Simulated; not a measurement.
# 1T-CaI2 bilayer (AB) in a perpendicular field, part 2 of 4

Wanted: the out-of-plane response of the 1T-CaI2 bilayer (AB). A positive field points along +c.

Plane-wave DFT, LDA, built-in PAW.

So far. Step 2 (Relaxation): The lattice constant a goes from 4.550 to 4.350 Å.

## 3. Single point, field 0, start network

A sawtooth potential applies the field, turning back in the middle of the vacuum. With the dipole correction the typed value is the field outside the slab. The induced dipole is small, so the SCF threshold is tight.

The cell differs from the one that the last finished run ended in (c 50.447 → 28.315 Å).

Contents of input.yaml:

```yaml
crystal:
  lattice:
    - [4.3504229539, 0.0, 0.0]
    - [-2.175211477, 3.7675767953, 0.0]
    - [0.0, 0.0, 28.3152441774]
  atoms:
    - { symbol: I, position: [0.6666666667, 0.3333333333, 0.3178499872] }
    - { symbol: Ca, position: [0.0, 0.0, 0.3796723984] }
    - { symbol: I, position: [0.3333333333, 0.6666666667, 0.4416256736] }
    - { symbol: I, position: [0.0, 0.0, 0.5583743264] }
    - { symbol: Ca, position: [0.3333333333, 0.6666666667, 0.6203276016] }
    - { symbol: I, position: [0.6666666667, 0.3333333333, 0.6821500128] }
kpoints:
  mp_grid: { grid: [12, 12, 1] }
  band_path:
    path: [[0, 0, 0], [0.5, 0, 0], [0.33333333, 0.33333333, 0], [0, 0, 0]]
    npoints: 16
hamiltonian:
  xc: lda
scf:
  occupations: { method: fermi_dirac, width: 0.05 }
  convergence: { dr2_threshold: 1.0e-10 }
efield:
  axis: 3
  dipole_correction: true
  ramp_position: 0.97
  ramp_width: 0.06
  amplitude: 0
output:
  dos: { projected: true, e_range: [-6, 5] }
  bader: true
  write_potential: true
  write_density: true
  volumetric_format: npy
  elf: true
```

Command:

```bash
$ dft run input.yaml --threads 4 --pin off --max-ram 6144MiB --backend cpu --events-out ev --progress --plain --runs-dir out
```

Numbers of over 12 decimals in the logs are rounded to 6 here.

The log of the run:

```text
[...]
Crystal: 6 atoms, lattice volume = 464.102 Å³
Basis set: ecut = 420 eV, 9113 PW (Γ)
Bands: 53, of which v1, the nominal top of the filled ones, is band 44 counted from 1 (43 counted from 0)
Symmetry: 6 space group operations
k-points: 19 of 144 (time reversal used)
[...]
SCF iter   1: F=—  HF=-32978.410963 eV  |F-HF|=—  |Δ(HF+E_count)|=         —  Δρ=3.00e-3  dr2=2.59e-2  ethr=1.77e-3  p=0.000 e·Å  D=1.12e-13 V/Å  ΔV_dip=-0.00 eV  dr2_dipole=7.45e-11  V_vac-E_F(+/−)=5.12/5.12 eV  ⟨swp⟩=19.5  Hψ=6870  notcnv=0  defer=1
efield: sawtooth ramp at fractional position 0.9700 (set: `efield.ramp_position`, or a place that a band, a saddle search or an elastic batch's reference lends), width 0.0600; the density the first Hamiltonian is built on has a dipole p = 0.000 e·Å; the dipole correction subtracts the counter field D = 1.12e-13 V/Å, which shifts the + side's vacuum level by -0.00 eV against the − side's; the planar-averaged density in the ramp window peaks in size at 8.1e-6 e/Å³
[...]
SCF iter   2: F=—  HF=-32978.408611 eV  |F-HF|=—  |Δ(HF+E_count)|=   2.35e-3  Δρ=1.58e-3  dr2=7.03e-3  ethr=2.94e-5  p=-0.000 e·Å  D=-6.92e-7 V/Å  ΔV_dip=0.00 eV  dr2_dipole=2.64e-10  V_vac-E_F(+/−)=5.02/5.02 eV  ⟨swp⟩=3.1  Hψ=1572  notcnv=0  defer=58
[...]
SCF iter  10: F=-32978.408492 eV  HF=-32978.408492 eV  |F-HF|=1.02e-10  |Δ(HF+E_count)|=  1.09e-10  Δρ=3.06e-8  dr2=9.34e-12  ethr=1.00e-12  p=-0.000 e·Å  D=-2.27e-7 V/Å  ΔV_dip=0.00 eV  dr2_dipole=1.57e-12  V_vac-E_F(+/−)=4.99/4.99 eV  ⟨swp⟩=12.2  Hψ=3406  notcnv=0
SCF 1 converged in 10 iterations: F = -32978.408492 eV  dr2 = 9.34e-12
[...]
NSCF: frozen V_eff on 49 k-points
efield: sawtooth ramp at fractional position 0.9700 (kept from the solve that this one continues, or follows in the run), width 0.0600; the density the first Hamiltonian is built on has a dipole p = -0.000 e·Å; the dipole correction subtracts the counter field D = -2.27e-7 V/Å, which shifts the + side's vacuum level by +0.00 eV against the − side's; the planar-averaged density in the ramp window peaks in size at 6.0e-6 e/Å³
[...]
SCF converged after 10 iterations
Free energy (F): -32978.408492 eV
[...]
Internal energy: -32978.408492 eV  (E = F + TS)
E sigma→0 (E₀):  -32978.408492 eV
Fermi energy:    0.460665 eV
Dipole field:    D = 0.000001 V/Å  (p = 0.000002 e·Å, saw-weighted, corrected)
Work function:   Φ+ = 4.9928 eV   Φ− = 4.9928 eV
Levels:          The Fermi level and band energies are counted from a zero that moves with the ramp; work functions are not
[...]
--- Band table (eV; the first three rows and the last of 19) ---
  k-point 0: bands = [... 40 lower, -1.3450, -1.3450, -1.2475, -1.2475, 3.0244, 3.1600, 3.1884, 3.1884, ... 5 higher]
  k-point 1: bands = [... 40 lower, -1.4676, -1.4055, -1.3063, -1.2988, 3.0525, 3.0943, 3.2393, 3.2713, ... 5 higher]
  k-point 2: bands = [... 40 lower, -1.6970, -1.5575, -1.4332, -1.3634, 2.8442, 2.9098, 3.4810, 3.4891, ... 5 higher]
  k-point 18: bands = [... 40 lower, -2.2290, -2.1469, -2.0370, -2.0370, 3.4851, 3.4851, 3.6124, 3.7571, ... 5 higher]
--- Bader charges: 6 sites ---
  site symbol  charge [e]  shift [e]
     0      I     -0.6996     0.0001
     1     Ca      1.3981     0.0002
     2      I     -0.6985     0.0001
     3      I     -0.6985     0.0001
     4     Ca      1.3981     0.0002
     5      I     -0.6996     0.0001
  estimated error of the sums over rays = 3.8e-4 e
```

It took 44 s on 4 threads of Arm Neoverse V1, shared host; peak memory 1.3 GiB; 2.9 min of CPU time.

The column dr2 measures how far the density is from self-consistency, as an energy; F and HF (Harris–Foulkes) agree once it is small.

Numbers from this step:

- dipole along the normal: 2.26e-6 e·Å
- gap along the path: 3.395 eV
- smallest direct gap along the path: 4.070 eV
- ionisation energy, upper face: 6.701 eV
- electron affinity, upper face: 3.306 eV
- gap, the smaller of path and mesh: 3.395 eV

Running mean over a fixed 2.5 Å (it still follows the layers) of the planar mean; the ramp of the sawtooth is left out. Table of electron's electrostatic potential energy less the Fermi level by z:

```tsv
z (Å)	electron's electrostatic potential energy less the Fermi level (eV)
4	4.99
5	4.99
6	4.96
7	4.28
8	1.91
9	-0.947
10	-3.44
11	-3.73
12	-2.50
13	0.408
14	2.06
15	1.25
16	-1.54
17	-3.59
18	-3.67
19	-1.95
20	1.00
21	3.59
22	4.90
23	4.99
24	4.99
25	4.99
```

The density of states has structure finer than the step of the table below, so its rows give means over 0.25 eV, whole bins alone (the curve runs from -6 to 3.32 eV). Peaks (eV: height): -3.960: 13.9, -3.770: 21.9, -2.800: 21.7, -2.750: 24.6, -2.610: 31.9, -2.500: 22.9, -2.390: 21.8.

Table of density of states by energy, zero at the Fermi level of the run, which the smearing sets inside the gap; means over each step:

```tsv
energy (eV)	density of states (states/eV a cell)
-4.75	0
-4.50	0.667
-4.25	4.48
-4.00	9.95
-3.75	10.2
-3.50	4.11
-3.25	6.58
-3.00	7.81
-2.75	17.1
-2.50	19.9
-2.25	10.9
-2.00	5.20
-1.75	1.96
-1.50	0
-1.25	0
-1.00	0
-0.75	0
-0.50	0
-0.25	0
0.00	0
0.25	0
0.50	0
0.75	0
1.00	0
1.25	0
1.50	0
1.75	0.996
2.00	3.04
2.25	4.11
2.50	6.05
2.75	4.82
3.00	6.47
```

Projected DOS per atom over height of the atomic layer and energy from the Fermi level. Layers: I Ca I I Ca I from below.

Values in states/eV, 22 rows by 6 columns, each cell a mean:
```
0.05 0.11 0.05 0.05 0.11 0.05
0.03 0.04 0.03 0.03 0.04 0.03
0.02 0.02 0.02 0.02 0.02 0.02
0.01 0.01 0.01 0.01 0.01 0.01
0.00 0.00 0.00 0.00 0.00 0.00
0.00 0.00 0.00 0.00 0.00 0.00
0.00 0.00 0.00 0.00 0.00 0.00
0.00 0.00 0.00 0.00 0.00 0.00
0.00 0.00 0.00 0.00 0.00 0.00
0.00 0.00 0.00 0.00 0.00 0.00
0.00 0.00 0.00 0.00 0.00 0.00
0.05 0.00 0.06 0.06 0.00 0.05
1.06 0.01 1.40 1.40 0.01 1.06
3.26 0.04 3.69 3.69 0.04 3.26
3.83 0.05 2.86 2.86 0.05 3.83
1.76 0.05 1.22 1.22 0.05 1.76
1.83 0.19 1.62 1.62 0.19 1.83
1.37 0.44 2.20 2.20 0.44 1.37
0.12 0.06 0.24 0.24 0.06 0.12
0.00 0.00 0.00 0.00 0.00 0.00
0.00 0.00 0.00 0.00 0.00 0.00
0.00 0.00 0.00 0.00 0.00 0.00
```
Columns: height of the atomic layer (Å) from 9 to 19.3 (not evenly spaced); rows upwards: energy from the Fermi level (eV) from -5.96 to 3.31.

The electronic bands at the labelled points (eV, zero at the Fermi level of the run, which the smearing sets inside the gap):

```tsv
point	band 41	band 42	band 43	band 44	band 45	band 46	band 47	band 48
Γ	-1.81	-1.81	-1.71	-1.71	2.56	2.70	2.73	2.73
halfway	-2.20	-2.20	-2.06	-1.99	2.12	2.24	3.16	3.31
M	-2.54	-2.52	-2.44	-2.38	1.69	1.91	3.58	3.77
halfway	-2.75	-2.60	-2.52	-2.41	2.18	2.42	3.50	3.57
K	-2.69	-2.61	-2.50	-2.50	3.02	3.02	3.15	3.30
halfway	-2.44	-2.32	-2.16	-2.05	2.52	2.62	2.68	2.79
Γ	-1.81	-1.81	-1.71	-1.71	2.56	2.70	2.73	2.73
```

ELF in the ca plane at fractional y = 0.000, with atoms of Ca and I within 0.2 Å of it. It is the smooth field of the valence electrons, not physical close to the nuclei.

Ten even steps from '0' (0.00) to '9' (0.85), each cell a mean:
```
00000000000000000000005999950000016885225786
00000000000000000012102799610111004887667884
00000000000000002356641122114654101588888851
00000000000000124678885200258887410147787410
00000000000000146788887411478888730001221000
00000000000000246888887411478888730000000000
00000000000000135788887311378888620024554100
00000000000000013567763000136776300378888620
00000000000000001234321366302332002788778872
00000000000000000000004999930000005886446785
00000000000000000000006999960000016874334786
```
Columns run along c (16.0 Å, from fractional 0.07 to 0.63 of the cell), rows up along a (4.4 Å). Atoms in or near the plane, at fractional coordinates: Ca at (0.38, 0.00), I at (0.56, 0.00).

Electrostatic potential energy in the ca plane at fractional y = 0.000, with atoms of Ca and I within 0.2 Å of it. With pseudopotentials it is smooth inside the atoms' cores, unlike the true potential.

Ten even steps from '0' (-21 eV) to '9' (5 eV), each cell a mean:
```
99999999999999999999872000037899999723982279
99999999999999999999875100267899999851111588
99999999999999999999887655678899999986446788
99999999999999999998888888888889999999888887
99999999999999999987788888888778999999998877
99999999999999999987778999987778999999998877
99999999999999999988888888888888999999998877
99999999999999999998888777788889999998777888
99999999999999999999886422478899999873113788
99999999999999999999874000047899999731551379
99999999999999999999872000027899999615993179
```
Columns run along c (16.0 Å, from fractional 0.07 to 0.63 of the cell; values clipped at the 3rd and 97th percentile), rows up along a (4.4 Å). Atoms in or near the plane, at fractional coordinates: Ca at (0.38, 0.00), I at (0.56, 0.00).

Valence density in the ca plane at fractional y = 0.000, with atoms of Ca and I within 0.2 Å of it. It is the smooth field of the valence electrons, not physical close to the nuclei.

Ten steps, logarithmic in the rise over the least value, from '0' (0 e/Å³) to '9' (16 e/Å³), each cell a mean:
```
00000000000000000000003677630000001247996321
00000000000000000000001355310000000134554310
00000000000000000000111111111100000012332110
00000000000000000011111000011111000001111100
00000000000000000112211100111221100000000000
00000000000000000112221100112221100000000000
00000000000000000011111000011211000000010000
00000000000000000001111111111110000011221110
00000000000000000000001233210000000123443210
00000000000000000000002566520000000235875321
00000000000000000000003677630000001247997421
```
Columns run along c (16.0 Å, from fractional 0.07 to 0.63 of the cell), rows up along a (4.4 Å). Atoms in or near the plane, at fractional coordinates: Ca at (0.38, 0.00), I at (0.56, 0.00).

The gap is 3.40 eV, with the valence edge 6.70 eV and the conduction edge 3.31 eV under the upper vacuum level. Spin-orbit coupling, left out in this run, matters for the bands of elements this heavy.

## 4. Single point, field 0.05 V/Å

input.yaml, as its differences from that of step 3:

```diff
@@ -27,6 +27,4 @@
   ramp_width: 0.06
-  amplitude: 0
+  amplitude: 0.05
 output:
-  dos: { projected: true, e_range: [-6, 5] }
-  bader: true
   write_potential: true
@@ -34,2 +32 @@
   volumetric_format: npy
-  elf: true
```

The log of the run:

```text
[...]
Crystal: 6 atoms, lattice volume = 464.102 Å³
Basis set: ecut = 420 eV, 9113 PW (Γ)
Bands: 53, of which v1, the nominal top of the filled ones, is band 44 counted from 1 (43 counted from 0)
Symmetry: 6 space group operations
k-points: 19 of 144 (time reversal used)
[...]
k-point 0: bands = [... 40 lower, -1.3610, -1.3610, -1.2310, -1.2310, 3.0137, 3.1560, 3.1560, 3.1683, ... 5 higher]
  k-point 1: bands = [... 40 lower, -1.4593, -1.4203, -1.3024, -1.2834, 3.0287, 3.1138, 3.2321, 3.2413, ... 5 higher]
  k-point 2: bands = [... 40 lower, -1.6974, -1.5699, -1.4198, -1.3598, 2.8232, 2.9303, 3.4606, 3.4621, ... 5 higher]
  k-point 18: bands = [... 40 lower, -2.2568, -2.1189, -2.0501, -2.0216, 3.4554, 3.5058, 3.6025, 3.7358, ... 5 higher]
[key lines of the parts left out:]
SCF converged after 11 iterations
Free energy (F): -32978.409654 eV
Fermi energy:    0.461226 eV
Dipole field:    D = 0.018120 V/Å  (p = 0.046474 e·Å, saw-weighted, corrected)
```

Elapsed: 37 s, on 4 threads; peak memory 1.1 GiB.

The dipole is 0.0465 e·Å, and the gap 3.371 eV.

## 5. Atoms held, field -0.05 V/Å

input.yaml, as its differences from that of step 4:

```diff
@@ -27,3 +27,3 @@
   ramp_width: 0.06
-  amplitude: 0.05
+  amplitude: -0.05
 output:
```

The log of the run:

```text
[...]
Crystal: 6 atoms, lattice volume = 464.102 Å³
Basis set: ecut = 420 eV, 9113 PW (Γ)
Bands: 53, of which v1, the nominal top of the filled ones, is band 44 counted from 1 (43 counted from 0)
Symmetry: 6 space group operations
k-points: 19 of 144 (time reversal used)
[...]
k-point 0: bands = [... 40 lower, -1.3610, -1.3610, -1.2310, -1.2310, 3.0137, 3.1560, 3.1560, 3.1683, ... 5 higher]
  k-point 1: bands = [... 40 lower, -1.4593, -1.4203, -1.3024, -1.2834, 3.0287, 3.1138, 3.2321, 3.2413, ... 5 higher]
  k-point 2: bands = [... 40 lower, -1.6974, -1.5699, -1.4198, -1.3598, 2.8232, 2.9303, 3.4606, 3.4621, ... 5 higher]
  k-point 18: bands = [... 40 lower, -2.2568, -2.1189, -2.0501, -2.0216, 3.4554, 3.5058, 3.6025, 3.7358, ... 5 higher]
[key lines of the parts left out:]
SCF converged after 11 iterations
Free energy (F): -32978.409654 eV
Fermi energy:    0.461226 eV
Dipole field:    D = -0.018120 V/Å  (p = -0.046474 e·Å, saw-weighted, corrected)
```

Elapsed: 37 s, on 4 threads; peak memory 1.1 GiB; 2.5 min of CPU time.

The dipole is -0.0465 e·Å, and the gap 3.371 eV.

## 6. Atoms held, field 0.1 V/Å

input.yaml, as its differences from that of step 5:

```diff
@@ -25,5 +25,5 @@
   dipole_correction: true
-  ramp_position: 0.97
-  ramp_width: 0.06
-  amplitude: -0.05
+  ramp_position: 0.9679
+  ramp_width: 0.0643
+  amplitude: 0.1
 output:
```

The log of the run:

```text
[...]
Crystal: 6 atoms, lattice volume = 464.102 Å³
Basis set: ecut = 420 eV, 9113 PW (Γ)
Bands: 53, of which v1, the nominal top of the filled ones, is band 44 counted from 1 (43 counted from 0)
Symmetry: 6 space group operations
k-points: 19 of 144 (time reversal used)
[...]
k-point 0: bands = [... 40 lower, -1.3942, -1.3771, -1.1965, -1.1965, 2.9871, 3.1135, 3.1135, 3.1869, ... 5 higher]
  k-point 1: bands = [... 40 lower, -1.4519, -1.4388, -1.2911, -1.2501, 2.9900, 3.1328, 3.1994, 3.2231, ... 5 higher]
  k-point 2: bands = [... 40 lower, -1.6981, -1.5978, -1.3889, -1.3493, 2.7853, 2.9666, 3.4211, 3.4234, ... 5 higher]
  k-point 18: bands = [... 40 lower, -2.3056, -2.0696, -2.0606, -2.0044, 3.4204, 3.5121, 3.5776, 3.7282, ... 5 higher]
[key lines of the parts left out:]
SCF converged after 11 iterations
Free energy (F): -32978.413140 eV
Fermi energy:    0.462475 eV
Dipole field:    D = 0.036241 V/Å  (p = 0.092950 e·Å, saw-weighted, corrected)
```

The job ended after 38 s (4 threads; peak memory 1.1 GiB; 2.5 min of CPU time).

The dipole is 0.0929 e·Å, and the gap 3.314 eV.

## 7. Atoms held, field 0.2 V/Å

input.yaml, as its differences from that of step 6:

```diff
@@ -27,3 +27,3 @@
   ramp_width: 0.0643
-  amplitude: 0.1
+  amplitude: 0.2
 output:
```

The log of the run:

```text
[...]
Crystal: 6 atoms, lattice volume = 464.102 Å³
Basis set: ecut = 420 eV, 9113 PW (Γ)
Bands: 53, of which v1, the nominal top of the filled ones, is band 44 counted from 1 (43 counted from 0)
Symmetry: 6 space group operations
k-points: 19 of 144 (time reversal used)
[...]
k-point 0: bands = [... 40 lower, -1.4706, -1.3528, -1.1139, -1.1139, 2.9139, 3.0268, 3.0268, 3.2151, ... 5 higher]
  k-point 1: bands = [... 40 lower, -1.5259, -1.3830, -1.2477, -1.1684, 2.9063, 3.0958, 3.1130, 3.2633, ... 5 higher]
  k-point 2: bands = [... 40 lower, -1.6926, -1.6632, -1.3107, -1.3090, 2.7014, 3.0439, 3.3353, 3.3401, ... 5 higher]
  k-point 18: bands = [... 40 lower, -2.4106, -2.0712, -1.9650, -1.9617, 3.3424, 3.4778, 3.5078, 3.7584, ... 5 higher]
[key lines of the parts left out:]
SCF converged after 12 iterations
Free energy (F): -32978.427084 eV
Fermi energy:    0.465514 eV
Dipole field:    D = 0.072494 V/Å  (p = 0.185932 e·Å, saw-weighted, corrected)
```

Wall time 42 s (4 threads); peak memory 1.1 GiB; 2.7 min of CPU time.

The dipole is 0.186 e·Å, and the gap 3.166 eV.

## 8. Atoms held, field 0.3 V/Å

input.yaml, as its differences from that of step 7:

```diff
@@ -25,6 +25,8 @@
   dipole_correction: true
-  ramp_position: 0.9679
-  ramp_width: 0.0643
-  amplitude: 0.2
+  ramp_position: 0.9653
+  ramp_width: 0.0693
+  amplitude: 0.3
 output:
+  dos: { projected: true, e_range: [-6, 5] }
+  bader: true
   write_potential: true
@@ -32 +34,2 @@
   volumetric_format: npy
+  elf: true
```

The log of the run:

```text
[...]
Crystal: 6 atoms, lattice volume = 464.102 Å³
Basis set: ecut = 420 eV, 9113 PW (Γ)
Bands: 53, of which v1, the nominal top of the filled ones, is band 44 counted from 1 (43 counted from 0)
Symmetry: 6 space group operations
k-points: 19 of 144 (time reversal used)
[...]
k-point 18: bands = [... 40 lower, -2.5139, -2.0642, -1.9203, -1.8508, 3.2597, 3.4096, 3.4288, 3.8213, ... 5 higher]
--- Bader charges: 6 sites ---
  site symbol  charge [e]  shift [e]
     0      I     -0.7117     0.0001
     1     Ca      1.3978     0.0002
     2      I     -0.6921     0.0001
     3      I     -0.7046     0.0001
     4     Ca      1.3980     0.0002
     5      I     -0.6873     0.0001
  estimated error of the sums over rays = 3.6e-4 e
[key lines of the parts left out:]
SCF converged after 12 iterations
Free energy (F): -32978.450328 eV
Fermi energy:    0.468879 eV
Dipole field:    D = 0.108767 V/Å  (p = 0.278964 e·Å, saw-weighted, corrected)
```

Run time: 48 s. Hardware: 4 threads; peak memory 1.3 GiB; 3.1 min of CPU time.

The dipole is 0.279 e·Å, and the gap 3.000 eV.

## 9. Response, atoms held

This step: plane-wave DFT, LDA, built-in PAW; response to a field along the normal, atoms held.

The dipoles give the slope, and the difference of two potentials shows where the field is screened.

This step gave:

- equivalent conductor thickness p/(ε₀AE): 10.26 Å
- distance between the outer atoms: 10.32 Å

Dipole of the cell against applied field:

```tsv
applied field (V/Å)	dipole of the cell (e·Å)
-0.050	-0.0465
0.000	2.3e-6
0.050	0.0465
0.100	0.0929
0.200	0.186
0.300	0.279
```

Local field over the applied field, running mean. From the potentials at -0.05 and 0.05 V/Å; running mean over 2.5 Å. The local field over applied field by z:

```tsv
z (Å)	local field over applied field
4.5	0.999
5.0	0.996
5.5	0.987
6.0	0.963
6.5	0.903
7.0	0.788
7.5	0.633
8.0	0.462
8.5	0.309
9.0	0.206
9.5	0.178
10.0	0.193
10.5	0.210
11.0	0.210
11.5	0.194
12.0	0.179
12.5	0.201
13.0	0.272
13.5	0.351
14.0	0.393
14.5	0.383
15.0	0.325
15.5	0.241
16.0	0.187
16.5	0.182
17.0	0.201
17.5	0.212
18.0	0.205
18.5	0.185
19.0	0.180
19.5	0.236
20.0	0.362
20.5	0.525
21.0	0.693
21.5	0.837
22.0	0.931
22.5	0.975
23.0	0.992
23.5	0.997
24.0	0.999
```

Electrons, planar mean, per unit field. Induced electron density against z:

z (Å), induced electron density (e/Å³ per V/Å) and a bar from the least value:
```
        5    0.00002 ############
        6    0.00017 #############
        7    0.00131 ###################
        8    0.00325 ##############################
        9    0.00058 ###############
       10   -0.00141 ####
       11    0.00060 ###############
       12    0.00042 ##############
       13   -0.00149 ####
       14   -0.00083 #######
       15    0.00229 #########################
       16   -0.00004 ############
       17   -0.00129 #####
       18    0.00107 ##################
       19    0.00029 ##############
       20   -0.00217 
       21   -0.00213 
       22   -0.00034 ##########
       23   -0.00003 ############
       24    0.00000 ############
```

The smaller of the gaps on the path and on the k-mesh, counted as 0 under 0.03 eV; in a wide-gap layer a fall can come from a state in the tilted vacuum. Gap against applied field:

```tsv
applied field (V/Å)	gap (eV)
-0.050	3.37
0.000	3.40
0.050	3.37
0.100	3.31
0.200	3.17
0.300	3.00
```

By hand: between -0.05 and 0.05 V/Å the dipole changes by 0.09295 e·Å, a slope of 0.9295 e·Å²/V. A perfect conductor of thickness t has p = ε₀AEt, so t = 180.95 × 0.9295 / 16.391 = 10.26 Å (e/ε₀ = 180.95 V·Å, A in Å²).

The induced dipole is that of a conductor 10.26 Å thick.

(Continued in part 3 of 4.)

[Logs are printed without paths, hosts, clocks, repeated set-up lines and the standing remarks that a program may print on its own settings, such as how far it seeks lower states.]

[Hosts, paths, dates, database ids (printed as entryN), source tags and the programs' standing remarks are cut or masked in the printed files.]

[Maps of the electrostatic potential energy from the program leave out the sawtooth potential of an applied field or a dipole correction, so their vacuum need not be flat; planar profiles and work functions include it.]

[The density of states shown here was stored with 400 of the rows of the run's finer table, so its peaks can read low, often by over a quarter, or be missed, and its means over a window can be off by a tenth or more.]
